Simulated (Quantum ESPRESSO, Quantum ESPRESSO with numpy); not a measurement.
# What limits the mobility in CsH (invented, zincblende type)

Wanted: Fröhlich constants, polaron energies and a first estimate of mobilities in CsH (invented, zincblende type). The cell was relaxed beforehand at this level; its volume lies 15.6 % over that of the starting entry.

Program: Quantum ESPRESSO 7.5. Level of theory: DFT PBE, scalar-relativistic, plane waves, GBRV ultrasoft pseudopotentials. Results are calculated unless marked as measured.

### 1. The structure

Symmetry: F-43m, No. 216, cubic system. The conventional cell has a = 6.995 Å, b = 6.995 Å, c = 6.995 Å, α = 90.00°, β = 90.00°, γ = 90.00°. Cs has 4 H at 3.03 Å nearest. H has 4 Cs at 3.03 Å nearest. Farther neighbours are not listed.

### 2. Ground state

The self-consistent density of the unstrained cell, on which its band runs build.

File scf.in:

```
&control
   calculation = 'scf'
   prefix = 'x'
   outdir = './tmp'
   pseudo_dir = './pseudo'
   tprnfor = .true.
   tstress = .true.
/
&system
   ibrav = 0
   nat = 2
   ntyp = 2
   ecutwfc = 40.0
   ecutrho = 240.0
   occupations = 'fixed'
   nbnd = 7
/
&electrons
   conv_thr = 1.0d-12
   mixing_beta = 0.7
   electron_maxstep = 100
/
ATOMIC_SPECIES
 Cs    132.9055  Cs.upf
 H       1.0080  H.upf
CELL_PARAMETERS angstrom
     0.000000000    3.497397160    3.497397160
     3.497397160    0.000000000    3.497397160
     3.497397160    3.497397160    0.000000000
ATOMIC_POSITIONS crystal
 Cs     0.000000000   0.000000000   0.000000000
 H      0.250000000   0.250000000   0.250000000
K_POINTS automatic
 6 6 6 0 0 0
```

Launch:

```
$ OMP_NUM_THREADS=1 mpirun -n 4 pw.x -nk 4 -in scf.in > scf.out
```

What it wrote:

```text
Program PWSCF v.7.5

     This program is part of the open-source Quantum ESPRESSO suite
     for quantum simulation of materials; please cite
         "P. Giannozzi et al., J. Phys.:Condens. Matter 21 395502 (2009);
         "P. Giannozzi et al., J. Phys.:Condens. Matter 29 465901 (2017);
         "P. Giannozzi et al., J. Chem. Phys. 152 154105 (2020);
     in publications or presentations arising from this work. More details at

     Message from routine setup:
[...]
Total force =     0.000000     Total SCF correction =     0.000000

     Computing stress (Cartesian axis) and pressure

          total   stress  (Ry/bohr**3)                   (kbar)     P=       -0.00
  -0.00000002   0.00000000   0.00000000           -0.00        0.00        0.00
   0.00000000  -0.00000002   0.00000000            0.00       -0.00        0.00
   0.00000000   0.00000000  -0.00000002            0.00        0.00       -0.00

     Writing all to output data dir ./tmp/x.save/ :
     XML data file, charge density, pseudopotentials, collected wavefunctions

   JOB DONE.
[key lines of the parts left out:]
!    total energy              =     -64.24764456 Ry
convergence has been achieved in  11 iterations
```

The job ended after 3.8 s (4 MPI ranks of Arm Neoverse V1, shared host; peak memory 0.09 GiB).

Numbers from this step:

- free energy: -874.1337 eV
- energy per atom: -437.0669 eV
- volume per atom: 42.78 Å³
- pressure: 0 GPa
- gap on the ground-state mesh: 2.883 eV

At this level the gap is 2.88 eV on the k-mesh of the self-consistent run, which can miss the band edges.

### 3. Curvature at the band edges

The curvature is taken from levels at small steps around each extremum, in 13 directions and at two step lengths.

File bands.in:

```
&control
  verbosity = 'high'
   calculation = 'bands'
   prefix = 'x'
   outdir = './tmp'
   pseudo_dir = './pseudo'
/
&system
  nbnd = 13
   ibrav = 0
   nat = 2
   ntyp = 2
   ecutwfc = 40.0
   ecutrho = 240.0
   occupations = 'fixed'
/
&electrons
  diago_full_acc = .true.
  diago_thr_init = 1.0d-9
   conv_thr = 1.0d-12
   mixing_beta = 0.7
   electron_maxstep = 100
/
ATOMIC_SPECIES
 Cs    132.9055  Cs.upf
 H       1.0080  H.upf
CELL_PARAMETERS angstrom
     0.000000000    3.497397160    3.497397160
     3.497397160    0.000000000    3.497397160
     3.497397160    3.497397160    0.000000000
ATOMIC_POSITIONS crystal
 Cs     0.000000000   0.000000000   0.000000000
 H      0.250000000   0.250000000   0.250000000
K_POINTS crystal
 106
   0.000000000 -0.500000000 -0.500000000 1
   0.000000000 -0.477734878 -0.477734878 1
   0.022265122 -0.500000000 -0.477734878 1
   0.022265122 -0.477734878 -0.500000000 1
   0.015743819 -0.484256181 -0.468512363 1
  -0.015743819 -0.484256181 -0.500000000 1
   0.015743819 -0.468512363 -0.484256181 1
  -0.015743819 -0.500000000 -0.484256181 1
      [... 98 more points cut here ...]
```

Launch:

```
$ OMP_NUM_THREADS=1 mpirun -n 4 pw.x -nk 4 -in bands.in > bands.out
```

What it wrote:

```text
[banner, memory and clock lines left out]
Program PWSCF v.7.5

     Atomic positions and unit cell read from directory:
     ./tmp/x.save/

     Message from routine setup:
     using ibrav=0 with symmetry is DISCOURAGED, use correct ibrav instead

     G-vector sticks info

     bravais-lattice index     =            0
     lattice parameter (alat)  =       9.3467  a.u.
     unit-cell volume          =     577.3796 (a.u.)^3
     number of atoms/cell      =            2
     number of atomic types    =            2
     number of electrons       =        10.00
[...]
k =-0.7071 0.0315-0.0000 (  2460 PWs)   bands (ev):

   -19.6666  -6.7545  -6.5034  -6.5022   1.3909   4.3107   5.7595   8.7716
     8.9474   9.2504   9.4318   9.4378   9.9609

          k =-0.7071 0.0000 0.0315 (  2460 PWs)   bands (ev):

   -19.6666  -6.7545  -6.5034  -6.5022   1.3909   4.3107   5.7595   8.7716
     8.9474   9.2504   9.4318   9.4378   9.9609

     [... levels at further points cut ...]
          k =-0.6707 0.3172-0.0364 (  2471 PWs)   bands (ev):

   -19.6668  -6.6660  -6.5989  -6.5025   1.4215   4.9555   5.6519   6.6661
     8.8855   9.3049   9.4584   9.8409  11.1624

     XML data file, pseudopotentials, collected wavefunctions
```

Run time: 23 s. Hardware: 4 MPI ranks; peak memory 0.08 GiB; 92 s of CPU time.

Numbers from this step:

```
gap                             : 2.874 eV
least direct gap at the extrema : 2.912 eV
```

Principal masses from central differences at 0.008 and 0.03 1/Å; none where several bands meet, where no mass tensor could be fitted or where the gap at the point is too small for a parabola; 0.04 and 0.08 1/Å away from Γ, extrapolated to zero step, since the plane-wave count jumps with k. Band extrema:

```
      band  point    k1    k2     k3  valleys in the zone  degeneracy  E - E_VBM (eV)  direct gap there (eV)  m1 (m_e)  m2 (m_e)  m3 (m_e)  DOS mass of one valley (m_e)  conductivity mass (m_e)  non-parabolicity (1/eV)
conduction      X     0  -0.5    0.5                    3           1           2.874                  2.912     0.694     0.694      3.14                          1.15                    0.937                        -
   valence      W  0.25  -0.5  -0.25                    6           1               0                   3.54      2.88      2.88      8.14                          4.07                     3.67                        -
```

The refined gap is 2.874 eV, 10 meV under the value on the ground-state mesh, which misses an extremum. Spin–orbit coupling is left out, and with these heavy atoms it can move the edges and change the masses.

### 4. Deformation potentials

Levels of different cells share no zero. Differences between bands need none; single edges are taken against the potential at the nuclei and a deep semicore band.

This step: DFT PBE, scalar-relativistic, plane waves, GBRV ultrasoft pseudopotentials (Quantum ESPRESSO with numpy post-processing).

This step gave:

| Quantity | Value |
| --- | --- |
| bulk modulus | 6.5 GPa |
| conduction volume potential | 1.818 eV, from the deepest semicore band |
| valence volume potential | 1.22 eV, from the deepest semicore band |
| C11 | 7.3 GPa |
| C12 | 6 GPa |
| C44 | 3 GPa |
| Ξu of the X valleys | -1.19 eV, Herring-Vogt Xi_u of that conduction valley |
| effective acoustic potentials | 2.07 eV, electrons, as the scattering model takes them: the volume part, with a shear part where a uniaxial potential or b and d were obtained; below cubic symmetry the r.m.s. over the strain directions that were run, each counted once |
| volume deformation potential of the gap | 0.598 eV, dE_gap/dlnV |
| pressure coefficient of the gap | -92.5 meV/GPa |

Central differences at +-0.01; hydro per unit volume strain; trig: xy = yz = xz; mean over a degenerate set; potential at the nuclei: smooth potential under a Gaussian of 0.2 Å, mean over atoms; neither reference gives absolute potentials. Deformation, by row:

```
strain        band  point  kx (Å⁻¹)  ky (Å⁻¹)  kz (Å⁻¹)  dE/d(strain), from the electrostatic potential at the nuclei (eV)  the same from the deepest semicore band (eV)  lowest branch less the mean (eV)  highest branch less the mean (eV)
 hydro  conduction      X    -0.898         0         0                                                              1.561                                         1.818                                 -                                  -
 hydro     valence      W    -0.898    -0.449         0                                                              0.963                                          1.22                                 -                                  -
    zz  conduction      X    -0.898         0         0                                                              1.958                                         2.215                                 -                                  -
    zz  conduction      X         0         0    -0.898                                                              0.768                                         1.025                                 -                                  -
    zz     valence      W    -0.898    -0.449         0                                                              1.064                                         1.321                                 -                                  -
    zz     valence      W    -0.898         0    -0.449                                                              0.764                                         1.021                                 -                                  -
  trig  conduction      X    -0.898         0         0                                                             -0.017                                        -0.016                                 -                                  -
  trig     valence      W    -0.898    -0.449         0                                                              0.003                                         0.003                                 -                                  -
```

One per cent more volume, by uniform scaling, moves the gap of 2.87 eV by +6 meV.

### 5. Zone-centre phonons and dielectric response

The response to fields and displacements at Γ gives ε∞, the Born charges and the optical modes.

This step: DFT PBE, scalar-relativistic, plane waves, GBRV ultrasoft pseudopotentials (Quantum ESPRESSO 7.5).

File ph.in:

```
phonons
&inputph
   prefix = 'x'
   outdir = './tmp'
   fildyn = 'g.dyn'
   tr2_ph = 1.0d-16
   epsil = .true.
/
0.000000000 0.000000000 0.000000000
```

scf.in is that of step 2.

Launch:

```
$ OMP_NUM_THREADS=1 mpirun -n 4 ph.x -nk 4 -in ph.in > ph.out
```

What it wrote:

```text
[banner, memory and clock lines left out]
Program PHONON v.7.5

     ./tmp/x.save/

     IMPORTANT: XC functional enforced from input :
     Exchange-correlation= PBE
                           (   1   4   3   4   0   0   0)
     Any further DFT definition will be discarded
     Please, verify this is what you really want

     G-vector sticks info

     Reading collected, re-writing distributed wavefunctions in ./tmp/

     Number and degeneracy of irreps per q-point
       N         xq(1)         xq(2)         xq(3)   N irreps
[...]
freq (    1) =      -0.027896 [THz] =      -0.930520 [cm-1]
     freq (    2) =      -0.027896 [THz] =      -0.930520 [cm-1]
     freq (    3) =      -0.027896 [THz] =      -0.930520 [cm-1]
     freq (    4) =      13.633836 [THz] =     454.775808 [cm-1]
     freq (    5) =      13.633836 [THz] =     454.775808 [cm-1]
     freq (    6) =      13.633836 [THz] =     454.775808 [cm-1]
 **************************************************************************

     Mode symmetry, T_d (-43m)  point group:

     freq (   1-   3) =         -0.9  [cm-1]   --> T_2  G_15 P_4   I+R
     freq (   4-   6) =        454.8  [cm-1]   --> T_2  G_15 P_4   I+R
```

Run time: 44 s. Hardware: 4 MPI ranks; peak memory 0.24 GiB; 2.9 min of CPU time.

This step gave:

| Quantity | Value |
| --- | --- |
| Γ frequencies | -0.93, -0.93, -0.93, 454.8, 454.8, 454.8 cm⁻¹ (negative: imaginary), no sum rule, no LO-TO term |
| Γ symmetry | T_2 G_15 P_4 I+R, T_2 G_15 P_4 I+R, T_2 G_15 P_4 I+R, T_2 G_15 P_4 I+R, T_2 G_15 P_4 I+R, T_2 G_15 P_4 I+R |

ε∞:

```
2.51 0.00 0.00
0.00 2.51 0.00
0.00 0.00 2.51
```

Born charge (rows field, columns displacement), before the sum rule (e), principal values of the symmetric part by kind of site:

```
atom  atoms with these values    low  middle   high   mean
 Cs1                        1   1.00    1.00   1.00   1.00
  H2                        1  -1.00   -1.00  -1.00  -1.00
```

In full for H2:

```
-1.00  0.00  0.00
 0.00 -1.00  0.00
 0.00  0.00 -1.00
```

Normalised displacements of the dynamical-matrix file; no sum rule. The modes at Γ (shares of kinetic energy by element, %):

```
mode  frequency (cm⁻¹)          symmetry  Cs %  H %
   1              -0.9  T_2 G_15 P_4 I+R    99    1
   2              -0.9  T_2 G_15 P_4 I+R    99    1
   3              -0.9  T_2 G_15 P_4 I+R    99    1
   4             454.8  T_2 G_15 P_4 I+R     1   99
   5             454.8  T_2 G_15 P_4 I+R     1   99
   6             454.8  T_2 G_15 P_4 I+R     1   99
```

Displacements in mode 4 (454.8 cm⁻¹), the largest set to 1:
```
Cs1  0.00 -0.01  0.00
H2   0.58  1.00 -0.20
```

The ε∞ is isotropic, 2.51. Mean Born charge (rows field, columns displacement), before the sum rule: Cs1 1.00, H2 -1.00 e.

### 6. dynmat.x

The dynamical matrix is diagonalised with the sum rule, and the modes' dipoles give the ionic part of the static constant.

File dynmat.in:

```
&input
   fildyn = 'g.dyn'
   asr = 'simple'
   fileig = 'dynmat.eig'
   lperm = .true.
/
```

Launch:

```
$ dynmat.x -in dynmat.in > dynmat.out
```

What it wrote:

```text
[banner, memory and clock lines left out]
Program DYNMAT v.7.5

     Reading Dynamical Matrix from file g.dyn
     ...Force constants read
     ...epsilon and Z* read
     A direction for q was not specified:TO-LO splitting will be absent

     Polarizability (A^3 units)
     multiply by 0.665820 for Clausius-Mossotti correction
        10.251785   -0.000000    0.000000
        -0.000000   10.251785   -0.000000
         0.000000   -0.000000   10.251785

     IR activities are in (D/A)^2/amu units

# mode   [cm-1]    [THz]      IR
    1     -0.00   -0.0000    0.0000
    2      0.00    0.0000    0.0000
    3      0.00    0.0000    0.0000
    4    454.84   13.6357   23.1751
    5    454.84   13.6357   23.1751
    6    454.84   13.6357   23.1751

Electronic dielectric permittivity tensor (relative, adimensional)
[...]
... with zone-center polar mode contributions
[...]
0.000000    5.298258    0.000000
         0.000000    0.000000    5.298258
```

Run time: 0.46 s. Hardware: 1 thread; peak memory 0.24 GiB.

Numbers from this step:

| Item | Value |
| --- | --- |
| frequencies | 0, 0, 0, 454.8, 454.8, 454.8 cm⁻¹ |

Unit eigenvectors of the mass-weighted matrix after the sum rule; no LO-TO term. Modes at Γ, with each element's share of the kinetic energy:

```
mode  frequency (cm⁻¹)          symmetry  Cs %  H %
   1               0.0  T_2 G_15 P_4 I+R    99    1
   2               0.0  T_2 G_15 P_4 I+R    99    1
   3               0.0  T_2 G_15 P_4 I+R    99    1
   4             454.8  T_2 G_15 P_4 I+R     1   99
   5             454.8  T_2 G_15 P_4 I+R     1   99
   6             454.8  T_2 G_15 P_4 I+R     1   99
```

Each mode apart, no LO-TO term. Infrared lines, with heights relative to the strongest:

```
position (cm⁻¹)  lines merged             label  IR intensity, relative
            455             3  T_2 G_15 P_4 I+R                     100
```

ε₀ (ions relaxed, fixed cell):

```
5.30 0.00 0.00
0.00 5.30 0.00
0.00 0.00 5.30
```

The highest mode in this list at Γ, 454.8 cm⁻¹, is mostly motion of H (99 % of the kinetic energy). The infrared spectrum is led by the line at 455 cm⁻¹ (T_2 G_15 P_4 I+R).

### 7. Zone-centre modes with the field of longitudinal waves

File dynmat.in:

```
&input
   fildyn = 'g.dyn'
   asr = 'simple'
   fileig = 'dynmat.eig'
   q(1) = 1.0
   q(2) = 0.0
   q(3) = 0.0
/
```

Launch:

```
$ dynmat.x -in dynmat.in > dynmat.out
```

What it wrote:

```text
[banner, memory and clock lines left out]
Program DYNMAT v.7.5

     Reading Dynamical Matrix from file g.dyn
     ...Force constants read
     ...epsilon and Z* read

     Polarizability (A^3 units)
     multiply by 0.665820 for Clausius-Mossotti correction
        10.251785   -0.000000    0.000000
        -0.000000   10.251785   -0.000000
         0.000000   -0.000000   10.251785

     IR activities are in (D/A)^2/amu units

# mode   [cm-1]    [THz]      IR
    1     -0.00   -0.0000    0.0000
    2      0.00    0.0000    0.0000
    3      0.00    0.0000    0.0000
    4    454.84   13.6357   23.1751
    5    454.84   13.6357   23.1751
    6    661.39   19.8279   23.1751
```

Wall time 0.46 s (1 thread); peak memory 0.24 GiB.

This step gave:

* frequencies: 0, 0, 0, 454.8, 454.8, 661.4 cm⁻¹

[end of part 1 of 2]

[Launcher and loader lines and one remark on files are left out of these logs.]

[Logs are printed without paths, hosts, clocks, repeated set-up lines and the standing remarks that a program may print on its own settings, such as how far it seeks lower states.]

[Hosts, paths, dates, database ids (printed as entryN), source tags and the programs' standing remarks are cut or masked in the printed files.]
